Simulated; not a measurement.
# CsSe4Cl (built on the sites of a database entry of CsClO4): cost and accuracy of phonon frequencies, part 4 of 4

Aim: how much do the phonons of CsSe4Cl (built on the sites of a database entry of CsClO4) hang on the functional and the potentials, and what does each cost?

DFT PBEsol, scalar-relativistic, plane waves, PAW (the session's first sound run).

So far, highest optical mode at the zone centre (no LO-TO term) (cm⁻¹): step 5 (phonons at this level, cutoff 420 eV, spin none, PBEsol, PAW) 230; step 7 (LDA, PAW, cell volume -4.4 %) 236; step 9 (PBE, PAW, cell volume +7.5 %) 217; step 11 (revPBE, PAW, cell volume +13.6 %) 210; step 13 (PBEsol, cutoff 250 eV) 224.

The structure was built from a prototype and need not be the compound's stable phase.

## Step 15: Phonons at this level, cutoff 420 eV, spin spin-orbit

Level of this step: DFT PBE, spin-orbit coupling, plane waves, PAW.

Phonons at this level's own cell.

input.yaml reads:

```yaml
crystal:
  lattice:
    - [0.0, 5.0455119658, 5.0455119658]
    - [5.0455119658, 0.0, 5.0455119658]
    - [5.0455119658, 5.0455119658, 0.0]
  atoms:
    - { symbol: Cs, position: [0.5, 0.5, 0.5] }
    - { symbol: Cl, position: [0.0, 0.0, 0.0] }
    - { symbol: Se, position: [0.1524999764, 0.1524999764, 0.1524999764] }
    - { symbol: Se, position: [0.5425000707, 0.1524999764, 0.1524999764] }
    - { symbol: Se, position: [0.1524999764, 0.1524999764, 0.5425000707] }
    - { symbol: Se, position: [0.1524999764, 0.5425000707, 0.1524999764] }
kpoints:
  mp_grid: { grid: [6, 6, 6] }
hamiltonian:
  xc: pbe
  pseudopotentials: { kind: paw_fr }
scf:
  occupations: { method: methfessel_paxton, width: 0.2 }
output:
  eigenvalues: true
magnetization:
  noncollinear: true
  spin_orbit: true
phonons:
  method: dfpt
```

On the command line:

```console
dft run input.yaml --threads 8 --pin off --max-ram 14336MiB --backend cpu --events-out ev --progress --plain --runs-dir out
```

Numbers of over 12 decimals in the logs are rounded to 6 here.

The program printed:

```text
[...]
Crystal: 6 atoms, lattice volume = 256.889 Å³
Basis set: ecut = 420 eV, 5029 PW (Γ), exchange–correlation on 96×96×96 points (8 copies of the dense FFT grid, shifted against one another)
Bands: 96, of which v1, the nominal top of the filled ones, is band 80 counted from 1 (79 counted from 0)
Symmetry: 24 space group operations + 24 with time reversal
[...]
k-point 2: bands = [... 76 lower, 3.2012, 3.2012, 3.3586, 3.3736, 3.6501, 3.6501, 4.2383, 4.2383, ... 12 higher]
  k-point 67: bands = [... 76 lower, 3.1279, 3.1279, 3.2860, 3.2860, 3.6496, 3.6496, 4.2095, 4.2095, ... 12 higher]
[...]
ASR residual: 4.999e-5 → 0.000e0 eV/Å²; symmetrization residual: 1.663e-5 eV/Å²
  ASR residual per site (eV/Å²): 5.00e-5 3.55e-5 1.65e-5 1.65e-5 1.65e-5 1.65e-5
[...]
[key lines of the parts left out:]
SCF converged after 13 iterations
Magnetization: |M| = 0.0000 μB,  M = (+0.0000, +0.0000, +0.0000) μB
Free energy (F): -28631.218524 eV
Fermi energy:    3.442039 eV
```

Run time: 7.2 min. Hardware: 8 threads of Arm Neoverse V2, shared host; peak memory 8.8 GiB; 56 min of CPU time.

The highest optical mode at the zone centre (no LO-TO term) is 216.1 cm⁻¹, -13.5 cm⁻¹ against the base run, at a volume +8.1 % from the base. Acoustic zeros apart, the lowest mode solved is imaginary, 137.1i cm⁻¹, so the energy falls along it.

## Step 16: Comparing the runs

Times are for 8 threads of Arm Neoverse V2, shared host. The runs compared:

```
no.                level  highest optical mode at the zone centre (no LO-TO term) (cm⁻¹)  volume per atom (Å³)  lowest optical zone-centre mode (cm⁻¹)     time  memory (GiB)
  1          PBEsol, PAW                                                           229.6                 39.60                                  -129.0     47 s           3.0
  2             LDA, PAW                                                           236.2                 37.85                                  -121.3     44 s           2.8
  3             PBE, PAW                                                           217.0                 42.58                                  -137.2     48 s           3.2
  4          revPBE, PAW                                                           210.4                 44.97                                  -143.8     54 s           3.3
  5  PBEsol, PAW, 250 eV                                                           223.7                 39.60                                  -134.4     27 s           1.6
  6         PBE+SOC, PAW                                                           216.1                 42.81                                  -137.1  7.2 min           8.8
```

## Step 17: The ladder

All rungs together, with their cost.

Cost is the CPU time of the rung's last relaxation and its phonon run. Ladder, by row:

```
              level  volume (Å³/atom)  gap on mesh (eV)  highest optical mode at Γ (cm⁻¹)  lowest solved mode, acoustic zeros apart (cm⁻¹)  highest frequency (cm⁻¹)  zero-point energy (eV/cell)  mean ε∞  core-minutes
        PBEsol, PAW              39.6                 0                             229.6                                             -129                         –                            –        –           6.9
           LDA, PAW             37.85                 0                             236.2                                           -121.3                         –                            –        –           6.6
           PBE, PAW             42.58                 0                               217                                           -137.2                         –                            –        –           7.3
        revPBE, PAW             44.97                 0                             210.4                                           -143.8                         –                            –        –           8.1
PBEsol, PAW, 250 eV              39.6                 0                             223.7                                           -134.4                         –                            –        –           3.9
       PBE+SOC, PAW             42.81                 0                             216.1                                           -137.1                         –                            –        –            68
```

## Step 18: What came out

* highest optical mode at the zone centre (no LO-TO term), PBEsol, PAW: 230 cm⁻¹
* highest optical mode at the zone centre (no LO-TO term), LDA, PAW: 236 cm⁻¹
* highest optical mode at the zone centre (no LO-TO term), PBE, PAW: 217 cm⁻¹
* highest optical mode at the zone centre (no LO-TO term), revPBE, PAW: 210 cm⁻¹
* highest optical mode at the zone centre (no LO-TO term), PBEsol, PAW, 250 eV: 224 cm⁻¹
* highest optical mode at the zone centre (no LO-TO term), PBE+SOC, PAW: 216 cm⁻¹

By the CPU time of the phonon run, the cheapest rung within 2 % of the dearest one (PBE+SOC, PAW, 216 cm⁻¹) in this frequency is PBE, PAW (217 cm⁻¹). Cost alone does not say which rung is right; that takes a measurement or a higher method. Across the rungs the highest optical mode at the zone centre (no LO-TO term) spans 210 cm⁻¹ (revPBE, PAW) to 236 cm⁻¹ (LDA, PAW), a spread of 11.2 % of the base value, while the cell spans 37.85 (LDA, PAW) to 44.97 Å³/atom (revPBE, PAW). The structure has imaginary modes at every level. The phonon runs cost from 3.2 min (PBEsol, PAW, 250 eV) to 56 min (PBE+SOC, PAW) of CPU time. The lowest optical mode at Γ spans -144 cm⁻¹ (revPBE, PAW) to -121 cm⁻¹ (LDA, PAW) (negative means imaginary). With no gap, or one that is small against the smearing, the frequencies hang on the k mesh and the smearing, most of all near Kohn anomalies. The program warns that a cutoff lies under the one recommended for the potentials. A semilocal functional can close a gap that the real compound would have, so the metallic treatment may be an artefact of the level. The starting cell was built on a prototype and not taken from a measurement, so the phase need not exist. These are harmonic frequencies at zero temperature: anharmonic shifts, linewidths and thermal expansion are left out.

[Logs are printed without paths, hosts, clocks, repeated set-up lines and the standing remarks that a program may print on its own settings, such as how far it seeks lower states.]

[Hosts, paths, dates, database ids (printed as entryN), source tags and the programs' standing remarks are cut or masked in the printed files.]
